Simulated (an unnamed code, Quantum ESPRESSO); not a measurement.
# silicene, 3×3 cell, one Si replaced by C: simulated STM images, part 2 of 5

Wanted: constant-height and constant-current maps of silicene, 3×3 cell, one Si replaced by C.

Quantum ESPRESSO 7.5; plane-wave DFT, PBE, GBRV ultrasoft pseudopotentials; geometry and cross-check by the unnamed code with PAW datasets.

So far. Step 2 (Geometry from the unnamed code): The relaxation lowers the energy by 129 meV an atom.

## 3. Self-consistent run

The faces differ, yet the run goes without a dipole correction: the window maps sit close to the surface, but its vacuum levels are no clean work functions.

Level of this step: plane-wave DFT, PBE, GBRV ultrasoft pseudopotentials (Quantum ESPRESSO 7.5).

scf.in

```
&control
  prefix = 'scf'
  outdir = './out'
  pseudo_dir = './pseudo'
  calculation = 'scf'
  tprnfor = .true.
/
&system
  ibrav = 0
  nat = 18
  ntyp = 2
  ecutwfc = 40
  ecutrho = 200
  occupations = 'smearing'
  smearing = 'gaussian'
  degauss = 0.01
/
&electrons
  conv_thr = 1e-07
  mixing_beta = 0.4
  electron_maxstep = 120
  mixing_mode = 'local-TF'
/
ATOMIC_SPECIES
  Si  28.0850  si_pbe_v1.uspp.F.UPF
  C   12.0110  c_pbe_v1.2.uspp.F.UPF
CELL_PARAMETERS angstrom
  11.60999999997845 0.00000000000000 0.00000000000000
  -5.80499999998922 10.05455493791867 0.00000000000000
  0.00000000000000 0.00000000000000 15.45000000000000
ATOMIC_POSITIONS crystal
  Si  0.205062522729 0.128270810605 0.491555567372
  Si  0.205062522729 0.410125045458 0.491555567372
  Si  0.221806615878 0.777569974606 0.486768330742
  Si  0.555763358728 0.111526717455 0.486768330742
  Si  0.554591478564 0.443962405948 0.489282876055
  Si  0.555763358728 0.777569974606 0.486768330742
  Si  0.923208287876 0.128270810605 0.491555567372
  Si  0.889370927385 0.443962405948 0.489282876055
  Si  0.889370927385 0.778741854770 0.489282876055
  C   0.111111111111 0.222222222222 0.497890436296
  Si  0.112366443885 0.547357591551 0.511701271307
  Si  0.112366443885 0.898342185667 0.511701271307
  Si  0.434991147666 0.220966889449 0.511701271307
  Si  0.434991147666 0.547357591551 0.511701271307
  Si  0.444444444444 0.888888888889 0.514439721433
  Si  0.785975741782 0.220966889449 0.511701271307
  Si  0.777777777778 0.555555555556 0.514641891918
  Si  0.785975741782 0.898342185667 0.511701271307
K_POINTS automatic
  3 3 1 0 0 0
```

Command:

```sh
OMP_NUM_THREADS=1 mpirun -n 4 pw.x -nk 1 -in scf.in > scf.out
```

The log of the run:

```text
Program PWSCF v.7.5 starts
[citation notice left out]

     Parallel version (MPI & OpenMP), running on       4 processor cores
     Number of MPI processes:                 4
     Threads/MPI process:                     1

     MPI processes distributed on     1 nodes
[...]
Current dimensions of program PWSCF are:
     Max number of different atomic species (ntypx) = 10
     Max number of k-points (npk) =  40000
     Max angular momentum in pseudopotentials (lmaxx) =  4
     Message from routine setup:
     using ibrav=0 with symmetry is DISCOURAGED, use correct ibrav instead

     R & G space division:  proc/nbgrp/npool/nimage =       4
     Subspace diagonalization in iterative solution of the eigenvalue problem:
     a serial algorithm will be used

     Parallelization info
     --------------------
     sticks:   dense  smooth     PW     G-vecs:    dense   smooth      PW
     Min        1661    1329    353               145408   104017   14241
     Max        1663    1330    355               145411   104022   14242
     Sum        6649    5317   1417               581639   416073   56965

     Using Slab Decomposition

     bravais-lattice index     =            0
     lattice parameter (alat)  =      21.9397  a.u.
     unit-cell volume          =   12170.8289 (a.u.)^3
     number of atoms/cell      =           18
     number of atomic types    =            2
     number of electrons       =        72.00
     number of Kohn-Sham states=           43
     kinetic-energy cutoff     =      40.0000  Ry
     charge density cutoff     =     200.0000  Ry
     scf convergence threshold =      1.0E-07
     mixing beta               =       0.4000
     number of iterations used =            8  local-TF  mixing
     Exchange-correlation= SLA  PW   PBE  PBE
                           (   1   4   3   4   0   0   0)

     celldm(1)=  21.939720  celldm(2)=   0.000000  celldm(3)=   0.000000
     celldm(4)=   0.000000  celldm(5)=   0.000000  celldm(6)=   0.000000

     crystal axes: (cart. coord. in units of alat)
               a(1) = (   1.000000   0.000000   0.000000 )
               a(2) = (  -0.500000   0.866025   0.000000 )
               a(3) = (   0.000000   0.000000   1.330749 )

     reciprocal axes: (cart. coord. in units 2 pi/alat)
               b(1) = (  1.000000  0.577350 -0.000000 )
               b(2) = (  0.000000  1.154701  0.000000 )
               b(3) = (  0.000000 -0.000000  0.751456 )

     PseudoPot. # 1 for Si read from file:
     ./pseudo/si_pbe_v1.uspp.F.UPF
     Pseudo is Ultrasoft + core correction, Zval =  4.0
     Generated by new atomic code, or converted to UPF format
     Using radial grid of  899 points,  6 beta functions with:
                l(1) =   0
                l(2) =   0
                l(3) =   1
                l(4) =   1
                l(5) =   2
                l(6) =   2
     Q(r) pseudized with  8 coefficients,  rinner =    0.900   0.900   0.900
                                                       0.900   0.900

     PseudoPot. # 2 for C  read from file:
     ./pseudo/c_pbe_v1.2.uspp.F.UPF
     Pseudo is Ultrasoft + core correction, Zval =  4.0
     Generated by new atomic code, or converted to UPF format
     Using radial grid of  721 points,  4 beta functions with:
                l(1) =   0
                l(2) =   0
                l(3) =   1
                l(4) =   1
     Q(r) pseudized with  8 coefficients,  rinner =    1.100   1.100   1.100

     atomic species   valence    mass     pseudopotential
     Si                4.00    28.08500     Si( 1.00)
     C                 4.00    12.01100     C ( 1.00)

      6 Sym. Ops. (no inversion) found ( 4 have fractional translation)

   Cartesian axes

     site n.     atom                  positions (alat units)
         1        Si     tau(   1) = (   0.1409271   0.1110858   0.6541373  )
         2        Si     tau(   2) = (   0.0000000   0.3551787   0.6541373  )
         3        Si     tau(   3) = (  -0.1669784   0.6733954   0.6477666  )
         4        Si     tau(   4) = (   0.5000000   0.0965850   0.6477666  )
         5        Si     tau(   5) = (   0.3326103   0.3844827   0.6511129  )
         6        Si     tau(   6) = (   0.1669784   0.6733954   0.6477666  )
         7        Si     tau(   7) = (   0.8590729   0.1110858   0.6541373  )
         8        Si     tau(   8) = (   0.6673897   0.3844827   0.6511129  )
         9        Si     tau(   9) = (   0.5000000   0.6744102   0.6511129  )
        10        C      tau(  10) = (   0.0000000   0.1924501   0.6625674  )
        11        Si     tau(  11) = (  -0.1613124   0.4740256   0.6809461  )
        12        Si     tau(  12) = (  -0.3368046   0.7779872   0.6809461  )
        13        Si     tau(  13) = (   0.3245077   0.1913629   0.6809461  )
        14        Si     tau(  14) = (   0.1613124   0.4740256   0.6809461  )
        15        Si     tau(  15) = (  -0.0000000   0.7698004   0.6845903  )
        16        Si     tau(  16) = (   0.6754923   0.1913629   0.6809461  )
        17        Si     tau(  17) = (   0.5000000   0.4811252   0.6848594  )
        18        Si     tau(  18) = (   0.3368046   0.7779872   0.6809461  )

     number of k points=     3  Gaussian smearing, width (Ry)=  0.0100
                       cart. coord. in units 2pi/alat
        k(    1) = (   0.0000000   0.0000000   0.0000000), wk =   0.2222222
        k(    2) = (   0.0000000   0.3849002   0.0000000), wk =   1.3333333
        k(    3) = (   0.3333333   0.5773503   0.0000000), wk =   0.4444444

     Dense  grid:   581639 G-vectors     FFT dimensions: ( 108, 108, 135)

     Smooth grid:   416073 G-vectors     FFT dimensions: (  90,  90, 120)

     Initial potential from superposition of free atoms

     starting charge      71.9886, renormalised to      72.0000

     negative rho (up, down):  4.610E-03 0.000E+00
     Starting wfcs are   72 randomized atomic wfcs

     Self-consistent Calculation

     iteration #  1     ecut=    40.00 Ry     beta= 0.40
     Davidson diagonalization with overlap
     ethr =  1.00E-02,  avg # of iterations =  2.0

     negative rho (up, down):  1.303E-03 0.000E+00

     total energy              =    -173.77749700 Ry
     estimated scf accuracy    <       1.05734317 Ry

     iteration #  2     ecut=    40.00 Ry     beta= 0.40
[...]
negative rho (up, down):  3.280E-05 0.000E+00

[...]
total energy              =    -173.68277074 Ry
     estimated scf accuracy    <       0.42990533 Ry

     iteration #  3     ecut=    40.00 Ry     beta= 0.40
[...]
negative rho (up, down):  6.566E-07 0.000E+00

[...]
total energy              =    -173.71038366 Ry
     estimated scf accuracy    <       0.07872482 Ry

     iteration #  4     ecut=    40.00 Ry     beta= 0.40
[...]
negative rho (up, down):  1.762E-08 0.000E+00

[...]
total energy              =    -173.70992181 Ry
     estimated scf accuracy    <       0.02557253 Ry

     iteration #  5     ecut=    40.00 Ry     beta= 0.40
[...]
total energy              =    -173.70956051 Ry
     estimated scf accuracy    <       0.01018387 Ry

     iteration #  6     ecut=    40.00 Ry     beta= 0.40
[...]
negative rho (up, down):  1.201E-07 0.000E+00

[...]
total energy              =    -173.70549845 Ry
     estimated scf accuracy    <       0.01582265 Ry

     iteration #  7     ecut=    40.00 Ry     beta= 0.40
[...]
negative rho (up, down):  1.392E-06 0.000E+00

[...]
total energy              =    -173.70860058 Ry
     estimated scf accuracy    <       0.00270452 Ry

     iteration #  8     ecut=    40.00 Ry     beta= 0.40
[...]
negative rho (up, down):  5.641E-03 0.000E+00

[...]
total energy              =    -173.70849447 Ry
     estimated scf accuracy    <       0.00252385 Ry

     iteration #  9     ecut=    40.00 Ry     beta= 0.40
[...]
negative rho (up, down):  4.428E-03 0.000E+00

[...]
total energy              =    -173.70922851 Ry
     estimated scf accuracy    <       0.00037120 Ry

     iteration # 10     ecut=    40.00 Ry     beta= 0.40
[...]
negative rho (up, down):  5.673E-03 0.000E+00

[...]
total energy              =    -173.70950140 Ry
     estimated scf accuracy    <       0.00021465 Ry

     iteration # 11     ecut=    40.00 Ry     beta= 0.40
[...]
negative rho (up, down):  5.514E-03 0.000E+00

[...]
total energy              =    -173.70953385 Ry
     estimated scf accuracy    <       0.00001027 Ry

     iteration # 12     ecut=    40.00 Ry     beta= 0.40
[...]
negative rho (up, down):  5.597E-03 0.000E+00

[...]
total energy              =    -173.70953842 Ry
     estimated scf accuracy    <       0.00000906 Ry

     iteration # 13     ecut=    40.00 Ry     beta= 0.40
[...]
negative rho (up, down):  5.900E-03 0.000E+00

[...]
total energy              =    -173.70953919 Ry
     estimated scf accuracy    <       0.00000089 Ry

     iteration # 14     ecut=    40.00 Ry     beta= 0.40
[...]
negative rho (up, down):  5.917E-03 0.000E+00

[...]
total energy              =    -173.70953949 Ry
     estimated scf accuracy    <       0.00000035 Ry

     iteration # 15     ecut=    40.00 Ry     beta= 0.40
[...]
negative rho (up, down):  5.977E-03 0.000E+00

[...]
End of self-consistent calculation

          k = 0.0000 0.0000 0.0000 ( 52007 PWs)   bands (ev):

   -15.1047 -13.1738 -12.3260 -12.3260 -12.2359 -12.1127 -12.1127 -10.8039
   -10.4039 -10.4039 -10.1646  -8.6182  -8.6182  -8.5305  -8.0728  -8.0728
    -8.0704  -7.0249  -7.0249  -5.7356  -5.7356  -5.7157  -4.9215  -4.8969
    -4.7614  -4.7614  -4.6158  -4.2576  -4.2384  -4.2384  -4.1239  -4.1239
    -3.8245  -3.8245  -2.7361  -2.3210  -2.3210  -2.2898  -2.0591  -1.4783
    -1.4782  -1.1414  -1.0046

          k = 0.0000 0.3849 0.0000 ( 52016 PWs)   bands (ev):

   -15.1015 -13.1416 -12.7142 -12.4970 -12.1159 -11.7032 -11.5227 -11.2706
   -11.0274  -9.8424  -9.6812  -9.5786  -9.0256  -8.9790  -7.7210  -7.7061
    -7.0625  -6.6656  -6.4398  -6.0514  -5.8833  -5.6500  -5.3556  -5.2572
    -5.1055  -5.0205  -4.7397  -4.6140  -4.5454  -4.4045  -4.0241  -3.9799
    -3.6877  -3.5366  -3.2009  -3.0261  -1.9098  -1.7330  -1.6415  -1.4575
    -1.2078  -1.0573  -1.0327

          k = 0.3333 0.5774 0.0000 ( 52026 PWs)   bands (ev):

   -15.0999 -13.0475 -12.9744 -12.3858 -11.9360 -11.8471 -11.3606 -11.2347
   -11.1027  -9.8804  -9.8145  -9.8102  -8.8689  -8.7931  -8.3875  -7.1374
    -6.5250  -6.3404  -6.0493  -5.9892  -5.9759  -5.8605  -5.6767  -5.6095
    -5.5702  -4.9322  -4.9006  -4.8263  -4.5488  -4.3830  -4.1734  -3.8832
    -3.7572  -3.3733  -3.1779  -3.1677  -1.8469  -1.8256  -1.6735  -1.2456
    -1.0313  -0.8523  -0.7444

     the Fermi energy is    -2.3526 ev

!    total energy              =    -173.70953943 Ry
     estimated scf accuracy    <       0.00000005 Ry
     smearing contrib. (-TS)   =      -0.00170038 Ry
     internal energy E=F+TS    =    -173.70783905 Ry

     The total energy is F=E-TS. E is the sum of the following terms:
     one-electron contribution =    -520.18078366 Ry
     hartree contribution      =     269.53170851 Ry
     xc contribution           =     -75.04055540 Ry
     ewald contribution        =     151.98179149 Ry

     convergence has been achieved in  15 iterations

     negative rho (up, down):  5.977E-03 0.000E+00

     Forces acting on atoms (cartesian axes, Ry/au):

     atom    1 type  1   force =    -0.00006333    0.00003656    0.00018551
     atom    2 type  1   force =     0.00000000   -0.00007312    0.00018551
     atom    3 type  1   force =    -0.00013124   -0.00007577    0.00013258
     atom    4 type  1   force =     0.00000000    0.00015155    0.00013258
     atom    5 type  1   force =     0.00019058    0.00011003    0.00000956
     atom    6 type  1   force =     0.00013124   -0.00007577    0.00013258
     atom    7 type  1   force =     0.00006333    0.00003656    0.00018551
     atom    8 type  1   force =    -0.00019058    0.00011003    0.00000956
     atom    9 type  1   force =    -0.00000000   -0.00022006    0.00000956
     atom   10 type  2   force =     0.00000000    0.00000000   -0.00049106
     atom   11 type  1   force =    -0.00010906    0.00033136   -0.00002894
     atom   12 type  1   force =     0.00023243   -0.00026013   -0.00002894
     atom   13 type  1   force =     0.00034150   -0.00007123   -0.00002894
     atom   14 type  1   force =     0.00010906    0.00033136   -0.00002894
     atom   15 type  1   force =     0.00000000    0.00000000   -0.00005331
     atom   16 type  1   force =    -0.00034150   -0.00007123   -0.00002894
     atom   17 type  1   force =     0.00000000    0.00000000   -0.00026496
     atom   18 type  1   force =    -0.00023243   -0.00026013   -0.00002894

     Total force =     0.001198     Total SCF correction =     0.000209
     SCF correction compared to forces is large: reduce conv_thr to get better values

[...]
=------------------------------------------------------------------------------=
   JOB DONE.
=------------------------------------------------------------------------------=
```

Hardware: 4 MPI ranks of Arm Neoverse V1, shared host.

Read from the output:

* free energy: -2363.4387 eV
* energy at zero smearing: -2363.4271 eV
* Fermi energy: -2.353 eV

## 4. Electrostatic potential

The electrostatic potential (plot_num = 11) is written and averaged over planes.

pot.in

```
&inputpp
  prefix = 'scf'
  outdir = './out'
  filplot = 'pot.dat'
  plot_num = 11
/
```

Command:

```sh
OMP_NUM_THREADS=1 mpirun -n 4 pp.x -in pot.in > pot.out
```

The log of the run:

```text
[banner, memory and clock lines left out]
Program POST-PROC v.7.5 starts

          URL

     ./out/scf.save/

     IMPORTANT: XC functional enforced from input :
     Exchange-correlation= PBE
                           (   1   4   3   4   0   0   0)
     Any further DFT definition will be discarded
     Please, verify this is what you really want

     negative rho (up, down):  5.977E-03 0.000E+00

     Calling punch_plot, plot_num =  11
     Writing data to file  pot.dat
     Message from routine chdens:
     namelist plot not found or invalid, exiting
```

Numbers from this step:

- slope of the potential above: -0.003628 eV/Å
- upper vacuum line continued to the top atoms, over the Fermi level: 4.558 eV
- slope of the potential below: -0.003788 eV/Å
- lower vacuum line continued to the bottom atoms, over the Fermi level: 4.502 eV

Electrostatic potential energy of an electron; zero at the Fermi level. Potential energy, planar mean against z:

```
z (Å)  potential energy, planar mean (eV)
  0.0                                4.53
  0.5                                4.53
  1.0                                4.53
  1.5                                4.53
  2.0                                4.52
  2.5                                4.52
  3.0                                4.52
  3.5                                4.52
  4.0                                4.51
  4.5                                4.50
  5.0                                4.47
  5.5                                4.33
  6.0                                3.83
  6.5                                1.97
  7.0                               -4.14
  7.5                               -13.6
  8.0                               -12.8
  8.5                               -3.26
  9.0                                2.28
  9.5                                3.95
 10.0                                4.39
 10.5                                4.51
 11.0                                4.54
 11.5                                4.54
 12.0                                4.54
 12.5                                4.54
 13.0                                4.54
 13.5                                4.54
 14.0                                4.54
 14.5                                4.53
 15.0                                4.53
```

A straight line through the vacuum has a slope of 4 meV/Å; the tail of the density may enter that fit.

(Continued in part 3 of 5.)

[Logs are printed without paths, hosts, clocks, repeated set-up lines and the standing remarks that a program may print on its own settings, such as how far it seeks lower states.]

[Hosts, paths, dates, database ids (printed as entryN), source tags and the programs' standing remarks are cut or masked in the printed files.]

[Maps of the electrostatic potential energy from the unnamed code leave out the sawtooth potential of an applied field or a dipole correction, so their vacuum need not be flat; planar profiles and work functions include it.]
